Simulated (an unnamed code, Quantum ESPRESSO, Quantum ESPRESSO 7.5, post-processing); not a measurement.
# NaF(001): dielectric constant from slabs in a field

How well do thin films like NaF(001), 5 layers screen a field, with the ions clamped and free?

Main program and level: Quantum ESPRESSO 7.5; plane-wave DFT, PBE, GBRV ultrasoft pseudopotentials (geometry by the unnamed code with PAW datasets; geometry under PBE).

Report form: the programs' logs are mostly left out.

### Step 1. The structure

The cell holds 10 atoms: 5 Na and 5 F. Its edges and angles: a = 3.323 Å, b = 3.323 Å, c = 25.400 Å, α = 90.0°, β = 90.0°, γ = 90.0°. It derives from NaF. Vacuum lies along c.

### Step 2. Relaxation with the unnamed code, 5 layers

The geometry comes first, from a plane-wave PAW code, so that the later runs on this slab share one structure.

input.yaml

```yaml
crystal:
  lattice:
    - [3.3234018716, 0.0, 0.0]
    - [0.0, 3.3234018716, 0.0]
    - [0.0, 0.0, 25.4]
  atoms:
    - { symbol: Na, position: [0.0, 0.0, 0.3149606299] }
    - { symbol: F, position: [0.5, 0.5, 0.3149606299] }
    - { symbol: Na, position: [0.5, 0.5, 0.407480315] }
    - { symbol: F, position: [0.0, 0.0, 0.407480315] }
    - { symbol: Na, position: [0.0, 0.0, 0.5] }
    - { symbol: F, position: [0.5, 0.5, 0.5] }
    - { symbol: Na, position: [0.5, 0.5, 0.592519685] }
    - { symbol: F, position: [0.0, 0.0, 0.592519685] }
    - { symbol: Na, position: [0.0, 0.0, 0.6850393701] }
    - { symbol: F, position: [0.5, 0.5, 0.6850393701] }
kpoints:
  mp_grid: { grid: [8, 8, 1] }
hamiltonian:
  xc: pbe
scf:
  occupations: { method: fixed }
  convergence: { dr2_threshold: 1.0e-09 }
efield:
  axis: 3
  dipole_correction: true
  ramp_position: 0.97
  ramp_width: 0.04
relax:
  f_tol: 0.003
output:
  write_potential: true
  write_density: true
  volumetric_format: npy
```

Started as:

```bash
$ dft run input.yaml --threads 8 --pin off --max-ram 16384MiB --backend cpu --events-out ev --progress --plain --runs-dir out
```

It took 7.4 s on 8 threads of Arm Neoverse V2, shared host; peak memory 0.85 GiB.

Relaxation path:

| step | energy less that of the first step (eV) | largest force component (eV/Å) |
| --- | --- | --- |
| 1 | 0.0000 | 0.0927 |
| 2 | -0.0021 | 0.0252 |
| 3 | -0.0022 | 0.0082 |
| 4 | -0.0022 | 0.0049 |
| 5 | -0.0022 | 0.0002 |

Forces are held to the 8 operations that the run works with; a distortion that breaks them can't arise in this run.

The atoms that moved most (Å):

| atom | dx | dy | dz | length |
| --- | --- | --- | --- | --- |
| Na9 | 0.000 | 0.000 | -0.017 | 0.017 |
| Na1 | 0.000 | 0.000 | 0.017 | 0.017 |
| F10 | 0.000 | 0.000 | 0.008 | 0.008 |
| F2 | 0.000 | 0.000 | -0.008 | 0.008 |

Read from the output:

```
free energy                                                     : -11486.7838 eV
gap by band count                                               : 5.656 eV
symmetry operations                                             : 8
dipole along the normal                                         : 2.26e-6 e·Å
valence top, on the run's zero                                  : -3.297 eV
vacuum level at the upper face over the valence top of the mesh : 6.802 eV
vacuum level at the lower face over the valence top of the mesh : 6.802 eV
```

### Step 3. Self-consistent run, 5 layers: no field

The slab without a field is the reference for all differences.

Level of this step: plane-wave DFT, PBE, GBRV ultrasoft pseudopotentials (Quantum ESPRESSO 7.5).

n5.f0.in

```
&control
  prefix = 'n5.f0'
  outdir = './out'
  pseudo_dir = './pseudo'
  calculation = 'scf'
  tprnfor = .true.
  tefield = .true.
  dipfield = .true.
/
&system
  ibrav = 0
  nat = 10
  ntyp = 2
  ecutwfc = 40
  ecutrho = 200
  occupations = 'fixed'
  edir = 3
  emaxpos = 0.97
  eopreg = 0.04
  eamp = 0.0
/
&electrons
  conv_thr = 1e-10
  mixing_beta = 0.5
  electron_maxstep = 120
/
ATOMIC_SPECIES
  Na  22.9898  na_pbe_v1.5.uspp.F.UPF
  F   18.9984  f_pbe_v1.4.uspp.F.UPF
CELL_PARAMETERS angstrom
  3.32340187160000 0.00000000000000 0.00000000000000
  0.00000000000000 3.32340187160000 0.00000000000000
  0.00000000000000 0.00000000000000 25.40000000000000
ATOMIC_POSITIONS crystal
  Na  -0.000000000000 0.000000000000 0.315643956391
  F   0.500000000000 0.500000000000 0.314643257751
  Na  0.500000000000 0.500000000000 0.407349630328
  F   -0.000000000000 0.000000000000 0.407508276429
  Na  0.000000000000 0.000000000000 0.499999995190
  F   0.500000000000 0.500000000000 0.500000004652
  Na  0.500000000000 0.500000000000 0.592650361079
  F   0.000000000000 0.000000000000 0.592491731327
  Na  0.000000000000 0.000000000000 0.684356030873
  F   0.500000000000 0.500000000000 0.685356755981
K_POINTS automatic
  8 8 1 0 0 0
```

Started as:

```bash
$ OMP_NUM_THREADS=1 mpirun -n 8 pw.x -nk 4 -in n5.f0.in > n5.f0.out
```

This step gave:

- free energy: -9809.4915 eV
- dipole along the normal: 0 e·Å
- valence top, on the run's zero: -3.394 eV

The run needed 12 iterations to bring the estimated error under 1e-10 Ry; the largest force on any atom, held or free, is 0.02 eV/Å.

### Step 4. Potential by pp.x, 5 layers

The vacuum level is read from the electrostatic potential (plot_num = 11), averaged over planes.

n5.f0.pot.in

```
&inputpp
  prefix = 'n5.f0'
  outdir = './out'
  filplot = 'n5.f0.pot.dat'
  plot_num = 11
/
```

Started as:

```bash
$ OMP_NUM_THREADS=1 mpirun -n 8 pp.x -in n5.f0.pot.in > n5.f0.pot.out
```

Numbers from this step:

- slope of the potential above: -2.07e-4 eV/Å
- upper vacuum line continued to the top atoms, over the valence top: 6.798 eV
- slope of the potential below: 1.82e-4 eV/Å
- lower vacuum line continued to the bottom atoms, over the valence top: 6.798 eV
- vacuum level at the upper face over the valence top of the mesh: 6.797 eV
- vacuum level at the lower face over the valence top of the mesh: 6.797 eV

Electrostatic potential energy of an electron, with the sawtooth; zero at the highest filled level of the SCF mesh. Potential energy, planar mean against z:

| z (Å) | potential energy, planar mean (eV) |
| --- | --- |
| 0.0 | 6.80 |
| 0.5 | 6.80 |
| 1.0 | 6.80 |
| 1.5 | 6.80 |
| 2.0 | 6.80 |
| 2.5 | 6.80 |
| 3.0 | 6.80 |
| 3.5 | 6.80 |
| 4.0 | 6.80 |
| 4.5 | 6.80 |
| 5.0 | 6.80 |
| 5.5 | 6.79 |
| 6.0 | 6.77 |
| 6.5 | 6.65 |
| 7.0 | 6.08 |
| 7.5 | 11.6 |
| 8.0 | 26.3 |
| 8.5 | 13.6 |
| 9.0 | 5.75 |
| 9.5 | 5.42 |
| 10.0 | 19.5 |
| 10.5 | 25.2 |
| 11.0 | 6.99 |
| 11.5 | 5.95 |
| 12.0 | 6.06 |
| 12.5 | 24.2 |
| 13.0 | 21.3 |
| 13.5 | 5.40 |
| 14.0 | 5.88 |
| 14.5 | 10.2 |
| 15.0 | 26.2 |
| 15.5 | 15.1 |
| 16.0 | 5.66 |
| 16.5 | 5.54 |
| 17.0 | 18.2 |
| 17.5 | 25.6 |
| 18.0 | 7.93 |
| 18.5 | 6.29 |
| 19.0 | 6.69 |
| 19.5 | 6.77 |
| 20.0 | 6.79 |
| 20.5 | 6.80 |
| 21.0 | 6.80 |
| 21.5 | 6.80 |
| 22.0 | 6.80 |
| 22.5 | 6.80 |
| 23.0 | 6.80 |
| 23.5 | 6.80 |
| 24.0 | 6.80 |
| 24.5 | 6.80 |
| 25.0 | 6.80 |

The vacuum is flat to 0.2 meV/Å, so its level is well defined. Inside the slab the curve depends on the local part of the pseudopotentials; only the vacuum level has a meaning of its own.

### Step 5. Self-consistent run, 5 layers: field 0.1 V/Å

With the ions clamped, only the electrons screen the field of 0.1 V/Å.

n5.f1.in is the input of step 3 with these lines changed:

```diff
@@ -1,3 +1,3 @@
 &control
-  prefix = 'n5.f0'
+  prefix = 'n5.f1'
   outdir = './out'
@@ -19,3 +19,3 @@
   eopreg = 0.04
-  eamp = 0.0
+  eamp = 0.00194469
 /
```

Started as:

```bash
$ OMP_NUM_THREADS=1 mpirun -n 8 pw.x -nk 4 -in n5.f1.in > n5.f1.out
```

Numbers from this step:

```
free energy                    : -9809.4932 eV
dipole along the normal        : 0.03508 e·Å
valence top, on the run's zero : -3.145 eV
```

### Step 6. Electrostatic potential, 5 layers

n5.f1.pot.in

```
&inputpp
  prefix = 'n5.f1'
  outdir = './out'
  filplot = 'n5.f1.pot.dat'
  plot_num = 11
/
```

Started as:

```bash
$ OMP_NUM_THREADS=1 mpirun -n 8 pp.x -in n5.f1.pot.in > n5.f1.pot.out
```

Numbers from this step:

| Property | Result |
| --- | --- |
| slope of the potential above | 0.09979 eV/Å |
| upper vacuum line continued to the top atoms, over the valence top | 6.753 eV |
| slope of the potential below | 0.1002 eV/Å |
| lower vacuum line continued to the bottom atoms, over the valence top | 6.386 eV |

The slope in the vacuum is 0.100 eV/Å for an applied 0.10 V/Å, as it should be.

Each curve counts from the valence top of its own run.

The potential energy (potential at 0.0 V/Å) oscillates, so the rows of the table below give means over windows of 2.37 Å about each position, cut where the curve ends. Its maxima inside the range that stand out by 2 % of the span (Å: eV): 8.0: 26.4, 9.1: 5.91, 10.4: 26.3, 11.5: 5.96, 12.8: 26.3, 13.9: 5.96, 15.0: 26.3, 16.3: 5.91, 17.4: 26.4. Its minima: 7.2: 5.33, 8.8: 5.27, 9.6: 5.29, 11.2: 5.32, 11.9: 5.40, 13.5: 5.40, 14.2: 5.32, 15.8: 5.29, 16.6: 5.27, 18.2: 5.33.

The runs together. Potential energy against z; means over each step:

| z (Å) | potential at 0.0 V/Å (eV) | potential at 0.1 V/Å (eV) |
| --- | --- | --- |
| 1.19 | 6.80 | 5.73 |
| 3.56 | 6.80 | 5.94 |
| 5.93 | 6.66 | 6.04 |
| 8.29 | 13.0 | 12.5 |
| 10.67 | 12.9 | 12.6 |
| 13.04 | 12.9 | 12.7 |
| 15.41 | 12.9 | 12.8 |
| 17.77 | 13.1 | 13.2 |
| 20.14 | 6.78 | 7.01 |
| 22.52 | 6.80 | 7.26 |
| 24.89 | 6.80 | 7.20 |

### Step 7. Clamped-ion dielectric constant from the field inside the slab, 5 layers

Numbers from this step:

| Item | Value |
| --- | --- |
| change of slope in the vacuum | 0.10000 eV/Å |
| polarisability a cell | 5.052 Å³ |
| sheet polarisability 4πα/A | 5.747 Å |
| change of slope inside | 0.05368 eV/Å |
| dielectric constant | 1.863 |

Running mean over one layer period, set to zero at the slab's centre. The change of the potential energy, second field less first by z:

| z (Å) | change of the potential energy, second field less first (eV) |
| --- | --- |
| 0.0 | -0.209 |
| 0.5 | -0.573 |
| 1.0 | -0.803 |
| 1.5 | -0.829 |
| 2.0 | -0.779 |
| 2.5 | -0.729 |
| 3.0 | -0.679 |
| 3.5 | -0.629 |
| 4.0 | -0.579 |
| 4.5 | -0.529 |
| 5.0 | -0.480 |
| 5.5 | -0.431 |
| 6.0 | -0.384 |
| 6.5 | -0.341 |
| 7.0 | -0.304 |
| 7.5 | -0.273 |
| 8.0 | -0.246 |
| 8.5 | -0.221 |
| 9.0 | -0.195 |
| 9.5 | -0.168 |
| 10.0 | -0.142 |
| 10.5 | -0.115 |
| 11.0 | -0.0882 |
| 11.5 | -0.0614 |
| 12.0 | -0.0345 |
| 12.5 | -0.00770 |
| 13.0 | 0.0191 |
| 13.5 | 0.0460 |
| 14.0 | 0.0728 |
| 14.5 | 0.0997 |
| 15.0 | 0.127 |
| 15.5 | 0.153 |
| 16.0 | 0.180 |
| 16.5 | 0.206 |
| 17.0 | 0.232 |
| 17.5 | 0.258 |
| 18.0 | 0.285 |
| 18.5 | 0.317 |
| 19.0 | 0.356 |
| 19.5 | 0.400 |
| 20.0 | 0.447 |
| 20.5 | 0.497 |
| 21.0 | 0.546 |
| 21.5 | 0.596 |
| 22.0 | 0.646 |
| 22.5 | 0.696 |
| 23.0 | 0.746 |
| 23.5 | 0.795 |
| 24.0 | 0.726 |
| 24.5 | 0.454 |
| 25.0 | 0.0856 |

ε = 0.1000 / 0.0537 = 1.86.

### Step 8. Relaxing the ions, 5 layers: ions relaxed in a field of 0.0 V/Å

For the ionic share, the slab is first relaxed tightly without a field, by the same code.

n5.r0.in is the input of step 5 with these lines changed:

```diff
@@ -1,9 +1,11 @@
 &control
-  prefix = 'n5.f1'
+  prefix = 'n5.r0'
   outdir = './out'
   pseudo_dir = './pseudo'
-  calculation = 'scf'
-  tprnfor = .true.
+  nstep = 30
+  forc_conv_thr = 5e-05
+  calculation = 'relax'
   tefield = .true.
   dipfield = .true.
+  etot_conv_thr = 1e-07
 /
@@ -19,3 +21,3 @@
   eopreg = 0.04
-  eamp = 0.00194469
+  eamp = 0.0
 /
@@ -25,2 +27,4 @@
   electron_maxstep = 120
+/
+&ions
 /
```

Started as:

```bash
$ OMP_NUM_THREADS=1 mpirun -n 8 pw.x -nk 4 -in n5.r0.in > n5.r0.out
```

Step by step:

| step | energy less that of the first step (eV) | largest force (eV/Å) |
| --- | --- | --- |
| 1 | 0.0000 | 0.0242 |
| 2 | 0.0000 | 0.0228 |
| 3 | -0.0001 | 0.0214 |
| 4 | -0.0001 | 0.0193 |
| 5 | -0.0002 | 0.0165 |
| 6 | -0.0003 | 0.0146 |
| 7 | -0.0004 | 0.0147 |
| 8 | -0.0005 | 0.0144 |
| 9 | -0.0007 | 0.0155 |
| 10 | -0.0007 | 0.0162 |
| 11 | -0.0008 | 0.0165 |
| 12 | -0.0009 | 0.0161 |
| 13 | -0.0010 | 0.0132 |
| 14 | -0.0010 | 0.0095 |
| 15 | -0.0010 | 0.0080 |
| 16 | -0.0010 | 0.0054 |
| 17 | -0.0010 | 0.0034 |
| 18 | -0.0010 | 0.0021 |
| 19 | -0.0010 | 0.0019 |
| 20 | -0.0010 | 0.0014 |
| 21 | -0.0010 | 0.0007 |

The atoms that moved most (Å):

| atom | dx | dy | dz | length |
| --- | --- | --- | --- | --- |
| Na9 | 0.000 | 0.000 | 0.027 | 0.027 |
| Na1 | 0.000 | 0.000 | -0.027 | 0.027 |
| F2 | 0.000 | 0.000 | -0.026 | 0.026 |
| F10 | 0.000 | 0.000 | 0.026 | 0.026 |
| F4 | 0.000 | 0.000 | -0.014 | 0.014 |
| F8 | 0.000 | 0.000 | 0.014 | 0.014 |
| Na7 | 0.000 | 0.000 | 0.013 | 0.013 |
| Na3 | 0.000 | 0.000 | -0.013 | 0.013 |

The relaxed structure:

```
CELL_PARAMETERS angstrom
3.32340 0.00000 0.00000
0.00000 3.32340 0.00000
0.00000 0.00000 25.40000
ATOMIC_POSITIONS crystal
Na 0.00000 0.00000 0.31458
F 0.50000 0.50000 0.31363
Na 0.50000 0.50000 0.40682
F 0.00000 0.00000 0.40697
Na 0.00000 0.00000 0.50000
F 0.50000 0.50000 0.50000
Na 0.50000 0.50000 0.59318
F 0.00000 0.00000 0.59303
Na 0.00000 0.00000 0.68542
F 0.50000 0.50000 0.68637
```

Numbers from this step:

```
free energy                    : -9809.4925 eV
dipole along the normal        : 0 e·Å
valence top, on the run's zero : -3.389 eV
```

### Step 9. Electrostatic potential, 5 layers

n5.r0.pot.in

```
&inputpp
  prefix = 'n5.r0'
  outdir = './out'
  filplot = 'n5.r0.pot.dat'
  plot_num = 11
/
```

Started as:

```bash
$ OMP_NUM_THREADS=1 mpirun -n 8 pp.x -in n5.r0.pot.in > n5.r0.pot.out
```

This step gave:

| Item | Value |
| --- | --- |
| slope of the potential above | -1.67e-4 eV/Å |
| upper vacuum line continued to the top atoms, over the valence top | 6.790 eV |
| slope of the potential below | 1.41e-4 eV/Å |
| lower vacuum line continued to the bottom atoms, over the valence top | 6.790 eV |
| vacuum level at the upper face over the valence top of the mesh | 6.789 eV |
| vacuum level at the lower face over the valence top of the mesh | 6.789 eV |

### Step 10. Relaxation with pw.x, 5 layers: ions relaxed in a field of 0.1 V/Å

Then it is relaxed in the field: cations and anions move against each other.

n5.r1.in is the input of step 8 with these lines changed:

```diff
@@ -1,3 +1,3 @@
 &control
-  prefix = 'n5.r0'
+  prefix = 'n5.r1'
   outdir = './out'
@@ -21,3 +21,3 @@
   eopreg = 0.04
-  eamp = 0.0
+  eamp = 0.00194469
 /
```

Started as:

```bash
$ OMP_NUM_THREADS=1 mpirun -n 8 pw.x -nk 4 -in n5.r1.in > n5.r1.out
```

Numbers from this step:

| Property | Result |
| --- | --- |
| free energy | -9809.4957 eV |
| dipole along the normal | 0.06496 e·Å |
| valence top, on the run's zero | -3.317 eV |

Against the field-free geometry the cations move by +0.0054 Å and the anions by -0.0054 Å along the field, on average.

### Step 11. Electrostatic potential, 5 layers

n5.r1.pot.in

```
&inputpp
  prefix = 'n5.r1'
  outdir = './out'
  filplot = 'n5.r1.pot.dat'
  plot_num = 11
/
```

Started as:

```bash
$ OMP_NUM_THREADS=1 mpirun -n 8 pp.x -in n5.r1.pot.in > n5.r1.pot.out
```

This step gave:

- slope of the potential above: 0.09982 eV/Å
- upper vacuum line continued to the top atoms, over the valence top: 6.673 eV
- slope of the potential below: 0.1001 eV/Å

The slope in the vacuum is 0.100 eV/Å for an applied 0.10 V/Å, as it should be.

### Step 12. Relaxed-ion response of the slab in a field, 5 layers

Read from the output:

* change of slope in the vacuum: 0.09998 eV/Å
* polarisability a cell: 9.355 Å³
* sheet polarisability 4πα/A: 10.64 Å
* change of slope inside: 0.02227 eV/Å
* dielectric constant: 4.489

Running mean over one layer period, set to zero at the slab's centre. Change of the potential energy, second field less first against z:

z (Å), change of the potential energy, second field less first (eV) and a bar from the least value:
```
      0.0     -0.157 ###########
      0.5     -0.418 ####
      1.0     -0.578 
      1.5     -0.586 
      2.0     -0.536 #
      2.5     -0.486 ###
      3.0     -0.436 ####
      3.5     -0.386 #####
      4.0     -0.336 #######
      4.5     -0.286 ########
      5.0     -0.236 #########
      5.5     -0.188 ###########
      6.0     -0.143 ############
      6.5     -0.166 ###########
      7.0     -0.159 ###########
      7.5     -0.075 ##############
      8.0     -0.067 ##############
      8.5     -0.065 ##############
      9.0     -0.041 ##############
      9.5     -0.043 ##############
     10.0     -0.050 ##############
     10.5     -0.040 ##############
     11.0     -0.030 ###############
     11.5     -0.030 ###############
     12.0     -0.016 ###############
     12.5     -0.002 ###############
     13.0      0.006 ################
     13.5      0.021 ################
     14.0      0.030 ################
     14.5      0.034 ################
     15.0      0.045 #################
     15.5      0.055 #################
     16.0      0.035 ################
     16.5      0.041 #################
     17.0      0.070 #################
     17.5      0.071 #################
     18.0      0.090 ##################
     18.5      0.187 ####################
     19.0      0.165 ####################
     19.5      0.154 ####################
     20.0      0.201 #####################
     20.5      0.250 ######################
     21.0      0.300 #######################
     21.5      0.350 #########################
     22.0      0.400 ##########################
     22.5      0.450 ###########################
     23.0      0.500 #############################
     23.5      0.549 ##############################
     24.0      0.510 #############################
     24.5      0.318 ########################
     25.0      0.054 #################
```

With free ions the inner slope is small and wavy, so this ratio hangs on the window of the fit and is not taken as the result.

ε = 0.1000 / 0.0223 = 4.49.

### Step 13. Geometry from the unnamed code, 9 layers

Level of this step: plane-wave DFT, PBE, unnamed-code PAW (unnamed code).

System of this step: NaF(001), 9 layers. The cell holds 18 atoms: 9 Na and 9 F. Cell: a = 3.323 Å, b = 3.323 Å, c = 34.800 Å, α = 90.0°, β = 90.0°, γ = 90.0°. It derives from NaF. Vacuum lies along c.

input.yaml, the sections that differ from step 2:

```yaml
crystal:
  lattice:
    - [3.3234018716, 0.0, 0.0]
    - [0.0, 3.3234018716, 0.0]
    - [0.0, 0.0, 34.8]
  atoms:
    - { symbol: Na, position: [0.0, 0.0, 0.2298850575] }
    - { symbol: F, position: [0.5, 0.5, 0.2298850575] }
    - { symbol: Na, position: [0.5, 0.5, 0.2974137931] }
    - { symbol: F, position: [0.0, 0.0, 0.2974137931] }
    - { symbol: Na, position: [0.0, 0.0, 0.3649425287] }
    - { symbol: F, position: [0.5, 0.5, 0.3649425287] }
    - { symbol: Na, position: [0.5, 0.5, 0.4324712644] }
    - { symbol: F, position: [0.0, 0.0, 0.4324712644] }
    - { symbol: Na, position: [0.0, 0.0, 0.5] }
    - { symbol: F, position: [0.5, 0.5, 0.5] }
    - { symbol: Na, position: [0.5, 0.5, 0.5675287356] }
    - { symbol: F, position: [0.0, 0.0, 0.5675287356] }
    - { symbol: Na, position: [0.0, 0.0, 0.6350574713] }
    - { symbol: F, position: [0.5, 0.5, 0.6350574713] }
    - { symbol: Na, position: [0.5, 0.5, 0.7025862069] }
    - { symbol: F, position: [0.0, 0.0, 0.7025862069] }
    - { symbol: Na, position: [0.0, 0.0, 0.7701149425] }
    - { symbol: F, position: [0.5, 0.5, 0.7701149425] }
# kpoints, hamiltonian, scf, efield, relax, output: as in step 2
```

Started as:

```bash
$ dft run input.yaml --threads 8 --pin off --max-ram 16384MiB --backend cpu --events-out ev --progress --plain --runs-dir out
```

Run time: 17 s. Hardware: 8 threads; peak memory 1.6 GiB.

Step by step:

| step | energy less that of the first step (eV) | largest force component (eV/Å) |
| --- | --- | --- |
| 1 | 0.0000 | 0.0929 |
| 2 | -0.0021 | 0.0287 |
| 3 | -0.0022 | 0.0071 |
| 4 | -0.0023 | 0.0002 |

The atoms that moved most (Å):

| atom | dx | dy | dz | length |
| --- | --- | --- | --- | --- |
| Na17 | 0.000 | 0.000 | -0.015 | 0.015 |
| Na1 | 0.000 | 0.000 | 0.015 | 0.015 |
| F18 | 0.000 | 0.000 | 0.010 | 0.010 |
| F2 | 0.000 | 0.000 | -0.010 | 0.010 |
| Na3 | 0.000 | 0.000 | -0.005 | 0.005 |
| Na15 | 0.000 | 0.000 | 0.005 | 0.005 |

Numbers from this step:

```
free energy                                                     : -20676.5083 eV
gap by band count                                               : 5.695 eV
dipole along the normal                                         : 5.21e-6 e·Å
valence top, on the run's zero                                  : -2.203 eV
vacuum level at the upper face over the valence top of the mesh : 6.808 eV
vacuum level at the lower face over the valence top of the mesh : 6.808 eV
```

(Continued in part 2 of 2.)

[Logs are printed without paths, hosts, clocks, repeated set-up lines and the standing remarks that a program may print on its own settings, such as how far it seeks lower states.]

[Hosts, paths, dates, database ids (printed as entryN), source tags and the programs' standing remarks are cut or masked in the printed files.]

[Maps of the electrostatic potential energy from the unnamed code leave out the sawtooth potential of an applied field or a dipole correction, so their vacuum need not be flat; planar profiles and work functions include it.]
